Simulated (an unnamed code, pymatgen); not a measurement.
**Be5Ga3: calculated diffraction lines**

Space group Cmmm (no. 65), a = 7.1344 Å, b = 7.2853 Å, c = 3.6125 Å.

| site | atom | x | y | z |
| --- | --- | --- | --- | --- |
| 4j | Ga | 1/2 | 0.2716 | 1/2 |
| 2b | Ga | 1/2 | 0 | 0 |
| 4h | Be | 0.7548 | 0 | 1/2 |
| 4e | Be | 1/4 | 3/4 | 0 |
| 2a | Be | 0 | 0 | 0 |

A made-up structure: cell and coordinates come from a PBE relaxation of a made-up starting structure.

Q: Which lines appear with Ag Kα (mean) X-rays, λ = 0.560885 Å between 1° and 20°, and how strong are they (lines of intensity 0.5 or more; no thermal factor)?

| 2θ (°) | d (Å) | I | hkl |
| --- | --- | --- | --- |
| 6.308 | 5.0973 | 15.8 | 110 |
| 8.831 | 3.6426 | 6.6 | 020 |
| 8.905 | 3.6125 | 7.6 | 001 |
| 9.018 | 3.5672 | 66.7 | 200 |
| 10.920 | 2.9474 | 31.9 | 111 |
| 12.554 | 2.5650 | 56.9 | 021 |
| 12.635 | 2.5486 | 5.5 | 220 |
| 12.687 | 2.5382 | 6.5 | 201 |
| 14.014 | 2.2989 | 17.3 | 130 |
| 14.252 | 2.2607 | 2.5 | 310 |
| 15.478 | 2.0825 | 100.0 | 221 |
| 16.830 | 1.9164 | 9.9 | 311 |
| 17.715 | 1.8213 | 14.9 | 040 |
| 17.864 | 1.8062 | 17.4 | 002 |
| 18.093 | 1.7836 | 16.7 | 400 |
| 18.962 | 1.7025 | 2.1 | 112 |
| 19.001 | 1.6991 | 7.5 | 330 |
| 19.859 | 1.6263 | 0.9 | 041 |
| 19.911 | 1.6221 | 13.5 | 240 |
| 19.960 | 1.6182 | 1.6 | 022 |

The strongest lines are 221 at 15.48°, 200 at 9.02° and 021 at 12.55°. These are simulated lines (pymatgen; kinematic powder X-ray diffraction, neutral independent atoms without anomalous dispersion, Lorentz-polarisation factor of an unpolarised beam without monochromator).

Intensity goes as |F|² × multiplicity × Lorentz-polarisation factor, with F = Σ f exp(−B s²) × Σ exp 2πi(hx + ky + lz) over the elements, s = sin θ/λ (f in electrons):

| hkl | s (Å⁻¹) | Ga: f·T × phase sum | Be: f·T × phase sum | abs F | m | LP | I |
| --- | --- | --- | --- | --- | --- | --- | --- |
| 221 | 0.240 | 23.50 × (5.85) | 1.86 × (9.99) | 156.1 | 8 | 107.3 | 100.0 |
| 002 | 0.277 | 22.21 × (6.00) | 1.73 × (10.00) | 150.6 | 2 | 80.0 | 17.3 |
| 021 | 0.195 | 25.13 × (5.85) | 2.09 × (-6.00) | 134.6 | 4 | 164.3 | 56.9 |

For 221, |F| is 98 % of what all atoms in phase would give; for 021 it is 78 %.

Give the powder pattern for neutrons of λ = 1.622 Å, 2θ from 5° to 70° (lines of intensity 0.1 or more; isotropic B of 0.72 Å² (Ga) and 1.14 Å² (Be)).

```csv
2θ (°),d (Å),I,hkl
18.310,5.0973,0.7,110
31.943,2.9474,0.2,111
41.315,2.2989,0.4,130
45.838,2.0825,100.0,221
49.436,1.9395,0.8,131
52.883,1.8213,18.0,040
53.359,1.8062,19.0,002
54.091,1.7836,18.5,400
56.895,1.7025,0.1,112
57.020,1.6991,0.5,330
63.670,1.5375,0.8,331
69.234,1.4276,0.6,150
69.641,1.4203,0.4,132
```

The strongest lines are 221 at 45.84°, 002 at 53.36° and 400 at 54.09°. Calculated with pymatgen: kinematic powder neutron diffraction, constant wavelength, bound coherent scattering lengths of natural elements, Lorentz factor 1/(sin² θ cos θ), nuclear scattering alone.

Scattering powers: Ga Z = 31, b = 7.288 fm and Be Z = 4, b = 7.79 fm.

Run times and hardware (Be5Ga3), all on 4 threads of Intel Xeon at 2.60GHz (Ice Lake), shared host:

| program | run | level | atoms | k-mesh | cutoff | wall time |
| --- | --- | --- | --- | --- | --- | --- |
| pymatgen | X-ray powder pattern | – | – | – | – | 1.2 s |
| pymatgen | neutron powder pattern | – | – | – | – | 1.2 s |
| unnamed code | cell relaxation | PBE | 8 | 6×6×7 | 420 eV | 19 s |

[Logs are printed without paths, hosts, clocks, repeated set-up lines and the standing remarks that a program may print on its own settings, such as how far it seeks lower states.]

[A formula made up here can match a known compound.]
